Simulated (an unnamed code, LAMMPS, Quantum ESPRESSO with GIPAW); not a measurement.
# From 29Si NMR to local structure in Si5K10O15

The model is a silicate glass of 30 atoms, Si5K10O15, relaxed by DFT. Its 29Si parameters were calculated by GIPAW (PBE, shifts against TMS).

Simulated spectrum: 29Si MAS at 15 kHz, 23.5 T (198.9 MHz), lines broadened by 2 ppm; rigid lattice, with dipolar and J couplings left out.

| δ (ppm) | intensity |
| --- | --- |
| 19.6 | 0.00 |
| 11.5 | 0.00 |
| 4.0 | 0.01 |
| -1.0 | 0.06 |
| -4.0 | 0.03 |
| -8.5 | 0.07 |
| -11.6 | 0.00 |
| -19.6 | 0.03 |
| -27.1 | 0.00 |
| -35.1 | 0.00 |
| -42.7 | 0.00 |
| -50.7 | 0.00 |
| -58.2 | 0.00 |
| -66.2 | 0.01 |
| -73.3 | 1.00 |
| -73.8 | 0.89 |
| -76.3 | 0.98 |
| -80.8 | 0.93 |
| -81.8 | 0.46 |
| -84.3 | 0.90 |
| -89.3 | 0.02 |
| -95.8 | 0.93 |
| -97.3 | 0.17 |
| -104.9 | 0.00 |
| -112.9 | 0.00 |
| -120.4 | 0.00 |
| -128.5 | 0.00 |
| -136.0 | 0.00 |
| -144.0 | 0.00 |
| -151.5 | 0.05 |
| -156.1 | 0.06 |
| -159.6 | 0.06 |
| -167.1 | 0.00 |
| -175.1 | 0.00 |
| -182.6 | 0.00 |
| -190.7 | 0.00 |
| -198.2 | 0.00 |
| -206.2 | 0.00 |
| -213.8 | 0.00 |
| -221.8 | 0.00 |
| -229.3 | 0.00 |
| -237.3 | 0.00 |
| -244.9 | 0.00 |
| -252.4 | 0.00 |

Well-separated maxima, weaker and overlapping ones left out (ppm: height): -1.0: 0.06, -8.5: 0.07, -73.3: 1.00, -76.3: 0.98, -80.8: 0.93, -84.3: 0.90, -95.8: 0.93, -156.1: 0.06. Spinning sidebands lie 75 ppm apart.

```tsv
line	δ_iso (ppm)	span on the shift scale (ppm)
1	-73.3	93.1
2	-76.4	116.5
3	-80.6	123.3
4	-84.1	124.8
5	-95.6	87.1
```

Q: Sort the Si atoms by their surroundings.

In the model: Q1: line 1; Q2: lines 2, 3, 4; Q3: line 5. Some classes lie closer than the error of the calculation, or overlap, so these parameters alone don't settle every line.

```tsv
atom	surroundings	further	mean bond (Å)	bridge angle (°)	δ_iso (ppm)
Si1	Q1	next 1 Si	1.668	153	-73.3
Si4	Q2	next 2 Si	1.660	139	-76.4
Si5	Q2	next 2 Si	1.658	142	-80.6
Si2	Q2	next 2 Si	1.657	148	-84.1
Si3	Q3	next 3 Si	1.648	151	-95.6
```

The mean 29Si shift falls with the number of bridging anions, by 7 to 15 ppm per bridge from Q1 to Q3, the order on which Qn assignments rest, though with so few atoms angles weigh in as well. A cell this small, quenched at 20 K/ps, samples local units but gives no reliable shares of them. The response used a single k-point, (¼, ¼, ¼). In tests on three oxide cells of about 25 atoms that left errors of 1 to 3.5 ppm on Si and Al, under 1 ppm on B, Li and H and 5 to 12 ppm on O (r.m.s., against a shifted 2×2×2 mesh); other nuclei were not tested. Spans missed by up to 10 ppm on Si and Al and by tens of ppm on O, so none are given for anions. The reference line of 29Si has a scatter of 1.4 ppm.

Wall times in the study that this comes from, which may hold more runs than are used here (PBE, K2SiO3, 30 atoms, k-mesh 1×1×1, cutoff 50 Ry), all on 4 MPI ranks of Arm Neoverse V2, shared host:

| program | run | wall time |
| --- | --- | --- |
| Quantum ESPRESSO's pw.x | SCF | 95 s |
| Quantum ESPRESSO's gipaw.x | NMR shieldings | 13 min |

Each time is that of one step. Some steps read the files of earlier runs, which need not all be listed here.

[Logs are printed without paths, hosts, clocks, repeated set-up lines and the standing remarks that a program may print on its own settings, such as how far it seeks lower states.]

[Hosts, paths, dates, database ids (printed as entryN), source tags and the programs' standing remarks are cut or masked in the printed files.]

[Where a shifted k mesh is named, it is that of the shielding runs; field gradients and relaxations by the unnamed code can have run on the unshifted mesh.]

[This study's Quantum ESPRESSO runs used a patched development version (8.0dev).]
